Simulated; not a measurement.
## 1T-SnI2 monolayer in a perpendicular field

What dipole does a perpendicular field induce in the 1T-SnI2 monolayer, and does the gap follow? A positive field points along +c.

Main program and level: unnamed code; plane-wave DFT, PBE-D3(BJ), built-in PAW (set soft_1); PAW set soft_1.

This is a report of a sequence of runs, with most program output left out.

## (1) The starting structure

The cell holds 3 atoms: 2 I and 1 Sn. Cell: a = 4.590 Å, b = 4.590 Å, c = 34.589 Å, α = 90.0°, β = 90.0°, γ = 120.0°. Vacuum lies along c.

## (2) Relaxation

The starting cell is a guess, so the in-plane lattice and the atoms are relaxed first, with the slab cut off from its images along the normal.

Contents of input.yaml:

```yaml
crystal:
  lattice:
    - [4.59, 0.0, 0.0]
    - [-2.295, 3.9750566034, 0.0]
    - [0.0, 0.0, 34.5888543835]
  atoms:
    - { symbol: I, position: [0.6666666667, 0.3333333333, 0.4741411733] }
    - { symbol: Sn, position: [0.0, 0.0, 0.5] }
    - { symbol: I, position: [0.3333333333, 0.6666666667, 0.5258588267] }
  periodic: [true, true, false]
kpoints:
  mp_grid: { grid: [12, 12, 1] }
hamiltonian:
  xc: pbe
  dispersion: d3bj
  pseudopotentials: { kind: paw, paw: { folder: soft_1 } }
scf:
  occupations: { method: fermi_dirac, width: 0.05 }
  convergence: { dr2_threshold: 1.0e-09 }
relax:
  f_tol: 0.004
  max_steps: 90
  cell: {}
output:
  write_potential: true
  write_density: true
  volumetric_format: npy
```

Run with:

```sh
$ dft run input.yaml --threads 2 --pin off --max-ram 3072MiB --backend cpu --events-out ev --progress --plain --runs-dir out
```

Wall time 1.9 min (2 threads of Arm Neoverse V1, shared host); peak memory 0.86 GiB; 3.7 min of CPU time.

Relaxation path:

```
step  energy less that of the first step (eV)  largest force component (eV/Å)  volume (Å³)
   1                                   0.0000                          4.1850       631.09
   2                                  -1.7081                          2.8854       645.65
   3                                  -2.7231                          1.8544       653.51
   4                                  -3.2973                          0.9990       657.35
   5                                  -3.5455                          0.3212       652.58
   6                                  -3.5991                          0.0144       634.19
   7                                  -3.6098                          0.0710       620.25
   8                                  -3.6179                          0.0538       603.93
   9                                  -3.6194                          0.0010       599.78
  10                                  -3.6195                          0.0003       597.49
 11*                                  -3.6191                          0.0003       597.49
```

Relaxation steps marked * repeat the geometry before them on a plane-wave basis chosen anew for their cell, so energy and pressure can jump there.

Forces are held to the 12 operations that the run works with; a distortion that breaks them can't arise in this run.

```
cell as run  before  after  change
      a (Å)   4.590  4.466  -2.7 %
      b (Å)   4.590  4.466  -2.7 %
```

The atoms that moved most (Å, along periodic axes as changes of fractional coordinates times the final cell, across vacuum about the mean position):

```
atom     dx     dy      dz  length
  I1  0.000  0.000  -0.987   0.987
  I3  0.000  0.000   0.987   0.987
```

The relaxed structure:

```xyz
3
Lattice="4.4661 0.0000 0.0000 -2.2331 3.8678 0.0000 0.0000 0.0000 34.5889" Properties=species:S:1:pos:R:3
I     2.2331    1.2893   15.4134
Sn    0.0000    0.0000   17.2944
I     0.0000    2.5785   19.1755
```

Numbers from this step:

* gap on the k-mesh: 2.113 eV

The lattice constant a goes from 4.590 to 4.466 Å.

## (3) Single point, field 0

A sawtooth potential applies the field, turning back in the middle of the vacuum. With the dipole correction the typed value is the field outside the slab. The induced dipole is small, so the SCF threshold is tight.

The cell differs from the one that the last finished run ended in (c 34.589 → 21.762 Å).

Contents of input.yaml:

```yaml
crystal:
  lattice:
    - [4.4661306403, 0.0, 0.0]
    - [-2.2330653202, 3.8677825912, 0.0]
    - [0.0, 0.0, 21.7621406577]
  atoms:
    - { symbol: I, position: [0.6666666667, 0.3333333333, 0.4135622567] }
    - { symbol: Sn, position: [0.0, 0.0, 0.5] }
    - { symbol: I, position: [0.3333333333, 0.6666666667, 0.5864377433] }
kpoints:
  mp_grid: { grid: [12, 12, 1] }
  band_path:
    path: [[0, 0, 0], [0.5, 0, 0], [0.33333333, 0.33333333, 0], [0, 0, 0]]
    npoints: 16
hamiltonian:
  xc: pbe
  dispersion: d3bj
  pseudopotentials: { kind: paw, paw: { folder: soft_1 } }
scf:
  occupations: { method: fermi_dirac, width: 0.02585 }
  convergence: { dr2_threshold: 1.0e-10 }
efield:
  axis: 3
  dipole_correction: true
  ramp_position: 0.97
  ramp_width: 0.06
  amplitude: 0
output:
  dos: { projected: true, e_range: [-6, 5] }
  write_potential: true
  write_density: true
  volumetric_format: npy
  elf: true
```

Elapsed: 24 s, on 2 threads; peak memory 0.66 GiB.

Numbers from this step:

* dipole along the normal: -3.35e-6 e·Å
* gap along the path: 2.086 eV
* smallest direct gap along the path: 2.462 eV
* ionisation energy, upper face: 5.832 eV
* electron affinity, upper face: 3.746 eV
* gap, the smaller of path and mesh: 2.086 eV

Running mean over a fixed 2.8 Å (it still follows the layers) of the planar mean; the ramp of the sawtooth is left out. Electron's electrostatic potential energy less the Fermi level against z:

z (Å), electron's electrostatic potential energy less the Fermi level (eV) and a bar from the least value:
```
      3.0       4.76 ##############################
      3.5       4.76 ##############################
      4.0       4.76 ##############################
      4.5       4.76 ##############################
      5.0       4.76 ##############################
      5.5       4.75 ##############################
      6.0       4.71 ##############################
      6.5       4.55 #############################
      7.0       3.83 ###########################
      7.5       2.35 #####################
      8.0       0.72 ###############
      8.5      -0.76 ##########
      9.0      -2.01 #####
      9.5      -3.14 #
     10.0      -3.43 
     10.5      -3.18 #
     11.0      -3.03 #
     11.5      -3.35 
     12.0      -3.39 
     12.5      -2.69 ###
     13.0      -1.39 #######
     13.5      -0.13 ############
     14.0       1.51 ##################
     14.5       3.10 ########################
     15.0       4.30 ############################
     15.5       4.66 ##############################
     16.0       4.74 ##############################
     16.5       4.76 ##############################
     17.0       4.76 ##############################
     17.5       4.76 ##############################
     18.0       4.76 ##############################
     18.5       4.76 ##############################
```

The density of states has structure finer than the step of the table below, so its rows give means over 0.2 eV, whole bins alone (the curve runs from -6 to 2.99 eV). Peaks (eV: height): -3.46: 11.3, -2.53: 45.4, -2.36: 10.5, 2.30: 13.7, 2.57: 15.1.

Density of states against energy, zero at the Fermi level of the run, which the smearing sets inside the gap; means over each step:

energy (eV), density of states (states/eV a cell) and a bar:
```
     -4.8        0.0 
     -4.6        0.3 #
     -4.4        2.5 ######
     -4.2        2.9 #######
     -4.0        2.2 #####
     -3.8        2.6 ######
     -3.6        3.7 #########
     -3.4        5.8 ##############
     -3.2        3.7 #########
     -3.0        2.6 ######
     -2.8        2.9 #######
     -2.6       12.0 ##############################
     -2.4        7.2 ##################
     -2.2        4.7 ############
     -2.0        0.4 #
     -1.8        0.4 #
     -1.6        1.6 ####
     -1.4        3.2 ########
     -1.2        3.5 #########
     -1.0        0.1 
     -0.8        0.0 
     -0.6        0.0 
     -0.4        0.0 
     -0.2        0.0 
      0.0        0.0 
      0.2        0.0 
      0.4        0.0 
      0.6        0.0 
      0.8        0.0 
      1.0        0.0 
      1.2        0.3 #
      1.4        0.5 #
      1.6        1.8 #####
      1.8        4.3 ###########
      2.0        4.2 ###########
      2.2        5.6 ##############
      2.4        6.4 ################
      2.6        5.6 ##############
      2.8        1.5 ####
```

Projected DOS per atom over height of the atomic layer and energy from the Fermi level. Layers: I Sn I from below.

Values in states/eV, 22 rows by 3 columns, each cell a mean:
```
0.36 1.33 0.36
0.89 3.91 0.89
0.56 3.06 0.56
0.21 1.27 0.21
0.02 0.16 0.02
0.00 0.00 0.00
0.00 0.00 0.00
0.00 0.00 0.00
0.00 0.00 0.00
0.13 0.07 0.13
1.37 0.81 1.37
0.37 0.22 0.37
1.42 0.04 1.42
3.74 0.23 3.74
1.13 0.46 1.13
1.78 1.04 1.78
1.05 0.79 1.05
0.89 0.81 0.89
0.30 0.32 0.30
0.00 0.00 0.00
0.00 0.00 0.00
0.00 0.00 0.00
```
Columns: height of the atomic layer (Å) from 9 to 12.8; rows upwards: energy from the Fermi level (eV) from -5.96 to 2.95.

Electronic bands along the path, in eV, zero at the Fermi level of the run, which the smearing sets inside the gap:

```
  point  band 21  band 22  band 23  band 24  band 25  band 26  band 27  band 28
      Γ    -2.28    -2.10    -2.10    -1.45     1.02     1.85     1.85     4.18
halfway    -2.85    -2.57    -2.13    -1.23     1.57     2.26     2.44     4.45
      M    -3.22    -2.53    -2.27    -1.80     1.72     2.45     2.54     3.90
halfway    -3.54    -2.55    -2.52    -1.44     2.17     2.28     2.66     4.47
      K    -3.87    -2.58    -2.58    -1.32     2.29     2.29     2.94     5.74
halfway    -2.90    -2.54    -2.35    -1.14     1.94     2.11     2.48     4.70
      Γ    -2.28    -2.10    -2.10    -1.45     1.02     1.85     1.85     4.18
```

Valence density in the ca plane at fractional y = 0.000, with atoms of Sn within 0.2 Å of it. It is the smooth field of the valence electrons, not physical close to the nuclei.

Values in units of 1e0 e/Å³, 7 rows by 16 columns, each cell a mean:
```
0.0 0.0 0.0 0.0 0.0 0.0 0.0 0.1 2.0 4.7 0.2 0.0 0.0 0.0 0.0 0.0
0.0 0.0 0.0 0.0 0.0 0.0 0.0 0.1 0.3 0.4 0.1 0.1 0.0 0.0 0.0 0.0
0.0 0.0 0.0 0.0 0.0 0.0 0.1 0.2 0.1 0.1 0.2 0.2 0.0 0.0 0.0 0.0
0.0 0.0 0.0 0.0 0.0 0.0 0.1 0.2 0.1 0.1 0.2 0.2 0.0 0.0 0.0 0.0
0.0 0.0 0.0 0.0 0.0 0.0 0.1 0.2 0.1 0.1 0.1 0.1 0.0 0.0 0.0 0.0
0.0 0.0 0.0 0.0 0.0 0.0 0.0 0.1 0.5 1.0 0.1 0.0 0.0 0.0 0.0 0.0
0.0 0.0 0.0 0.0 0.0 0.0 0.0 0.1 2.9 6.6 0.2 0.0 0.0 0.0 0.0 0.0
```
Columns run along c (16.0 Å, from fractional 0.09 to 0.82 of the cell), rows up along a (4.5 Å). Atoms in or near the plane, at fractional coordinates: Sn at (0.50, 0.00).

ELF in the ca plane at fractional y = 0.000, with atoms of Sn within 0.2 Å of it. It is the smooth field of the valence electrons, not physical close to the nuclei.

Ten even steps from '0' (0.00) to '9' (0.77), each cell a mean:
```
00000000000000000000134200144200000000000000
00000000000000000001124432343211000000000000
00000000000000001344333444433344321000000000
00000000000000024678753333334678753100000000
00000000000000136899986311147999975210000000
00000000000000247999997310158999986310000000
00000000000000247899996310148999985310000000
00000000000000135789874222236899864200000000
00000000000000012466543334333466532100000000
00000000000000000122223443443222110000000000
00000000000000000000124310243200000000000000
00000000000000000000134200034200000000000000
```
Columns run along c (16.0 Å, from fractional 0.09 to 0.82 of the cell), rows up along a (4.5 Å). Atoms in or near the plane, at fractional coordinates: Sn at (0.50, 0.00).

Electrostatic potential energy in the ca plane at fractional y = 0.000, with atoms of Sn within 0.2 Å of it. With pseudopotentials it is smooth inside the atoms' cores, unlike the true potential.

Ten even steps from '0' (-20 eV) to '9' (4 eV), each cell a mean:
```
99999999999999999999872058205899999999999999
99999999999999999999985000026899999999999999
99999999999999999999987522368899999999999999
99999999999999999998888877788888999999999999
99999999999999999988788888888878899999999999
99999999999999999987778999988777899999999999
99999999999999999987788999988777899999999999
99999999999999999988888888888888999999999999
99999999999999999999888755678889999999999999
99999999999999999999986200147899999999999999
99999999999999999999873023005899999999999999
99999999999999999999872089404799999999999999
```
Columns run along c (16.0 Å, from fractional 0.09 to 0.82 of the cell; values clipped at the 3rd and 97th percentile), rows up along a (4.5 Å). Atoms in or near the plane, at fractional coordinates: Sn at (0.50, 0.00).

The gap is 2.09 eV, with the valence edge 5.83 eV and the conduction edge 3.75 eV under the upper vacuum level. Spin-orbit coupling, left out in this run, matters for the bands of elements this heavy.

## (4) Single point, field 0.1 V/Å

input.yaml: that of step 3 with these lines changed.

```diff
@@ -24,7 +24,6 @@
   dipole_correction: true
-  ramp_position: 0.97
-  ramp_width: 0.06
-  amplitude: 0
+  ramp_position: 0.9582
+  ramp_width: 0.0836
+  amplitude: 0.1
 output:
-  dos: { projected: true, e_range: [-6, 5] }
   write_potential: true
@@ -32,2 +31 @@
   volumetric_format: npy
-  elf: true
```

The job ended after 25 s (2 threads; peak memory 0.59 GiB).

The dipole is 0.0551 e·Å, and the gap 2.085 eV.

## (5) Atoms held, field -0.1 V/Å

input.yaml: that of step 4 with these lines changed.

```diff
@@ -26,3 +26,3 @@
   ramp_width: 0.0836
-  amplitude: 0.1
+  amplitude: -0.1
 output:
```

Wall time 25 s (2 threads); peak memory 0.59 GiB; 49 s of CPU time.

The dipole is -0.0551 e·Å, and the gap 2.085 eV.

## (6) Response, atoms held

This step: plane-wave DFT, PBE-D3(BJ), built-in PAW (set soft_1); response to a field along the normal, atoms held; PAW set soft_1.

The dipoles give the slope, and the difference of two potentials shows where the field is screened.

This step gave:

```
equivalent conductor thickness p/(ε₀AE) : 5.773 Å
distance between the outer atoms        : 3.762 Å
```

The dipole of the cell by applied field:

```
applied field (V/Å)  dipole of the cell (e·Å)
            -0.1000                   -0.0551
             0.0000                   -3.4e-6
             0.1000                    0.0551
```

Local field over the applied field, running mean. From the potentials at -0.1 and 0.1 V/Å; running mean over 2.5 Å. The local field over applied field by z:

z (Å), local field over applied field and a bar:
```
      4.5      0.999 ##############################
      5.0      0.996 ##############################
      5.5      0.987 ##############################
      6.0      0.962 #############################
      6.5      0.904 ###########################
      7.0      0.793 #######################
      7.5      0.639 ##################
      8.0      0.468 #############
      8.5      0.304 ########
      9.0      0.172 ###
      9.5      0.101 #
     10.0      0.077 
     10.5      0.070 
     11.0      0.068 
     11.5      0.072 
     12.0      0.085 #
     12.5      0.127 ##
     13.0      0.229 #####
     13.5      0.380 ##########
     14.0      0.550 ################
     14.5      0.716 #####################
     15.0      0.852 #########################
     15.5      0.938 ############################
     16.0      0.977 #############################
     16.5      0.992 ##############################
     17.0      0.997 ##############################
     17.5      0.999 ##############################
```

Electrons, planar mean, per unit field. Table of induced electron density by z:

```
z (Å)  induced electron density (e/Å³ per V/Å)
  4.5                                   5.6e-6
  5.0                                   1.8e-5
  5.5                                   5.8e-5
  6.0                                   1.8e-4
  6.5                                   4.9e-4
  7.0                                  0.00125
  7.5                                  0.00258
  8.0                                  0.00321
  8.5                                  0.00170
  9.0                                   8.7e-4
  9.5                                   2.4e-4
 10.0                                  -2.0e-4
 10.5                                  -4.3e-4
 11.0                                   1.7e-4
 11.5                                   4.3e-4
 12.0                                  -8.7e-5
 12.5                                  -3.5e-4
 13.0                                 -0.00130
 13.5                                 -0.00245
 14.0                                 -0.00317
 14.5                                 -0.00189
 15.0                                  -8.1e-4
 15.5                                  -3.0e-4
 16.0                                  -1.1e-4
 16.5                                  -3.4e-5
 17.0                                  -1.0e-5
 17.5                                  -3.2e-6
```

The smaller of the gaps on the path and on the k-mesh, counted as 0 under 0.03 eV. The gap stays at 2.09 eV for applied field from -0.1 to 0.1 V/Å.

By hand: between -0.1 and 0.1 V/Å the dipole changes by 0.1102 e·Å, a slope of 0.5511 e·Å²/V. A perfect conductor of thickness t has p = ε₀AEt, so t = 180.95 × 0.5511 / 17.274 = 5.77 Å (e/ε₀ = 180.95 V·Å, A in Å²).

The induced dipole is that of a conductor 5.77 Å thick.

## (7) Summary of results

| Quantity | Value |
| --- | --- |
| gap without field | 2.09 eV |
| ionisation energy, upper face | 5.83 eV |
| electron affinity, upper face | 3.75 eV |
| equivalent conductor thickness, atoms held | 5.77 Å |

In words: The induced dipole equals that of a perfect conductor 5.77 Å thick, while the outer atoms lie 3.76 Å apart; an out-of-plane ε follows only once a thickness t is chosen, by 1 − 1/ε = 5.77 Å / t. The gap stays within 0.01 eV of 2.09 eV over the fields run, up to 0.1 V/Å in size. Semilocal functionals give gaps that are too small, and excitons are not included. Spin-orbit coupling is left out, which matters for the bands of elements this heavy.

[Logs are printed without paths, hosts, clocks, repeated set-up lines and the standing remarks that a program may print on its own settings, such as how far it seeks lower states.]

[Hosts, paths, dates, database ids (printed as entryN), source tags and the programs' standing remarks are cut or masked in the printed files.]

[Maps of the electrostatic potential energy from the program leave out the sawtooth potential of an applied field or a dipole correction, so their vacuum need not be flat; planar profiles and work functions include it.]

[The density of states shown here was stored with 400 of the rows of the run's finer table, so its peaks can read low, often by over a quarter, or be missed, and its means over a window can be off by a tenth or more.]
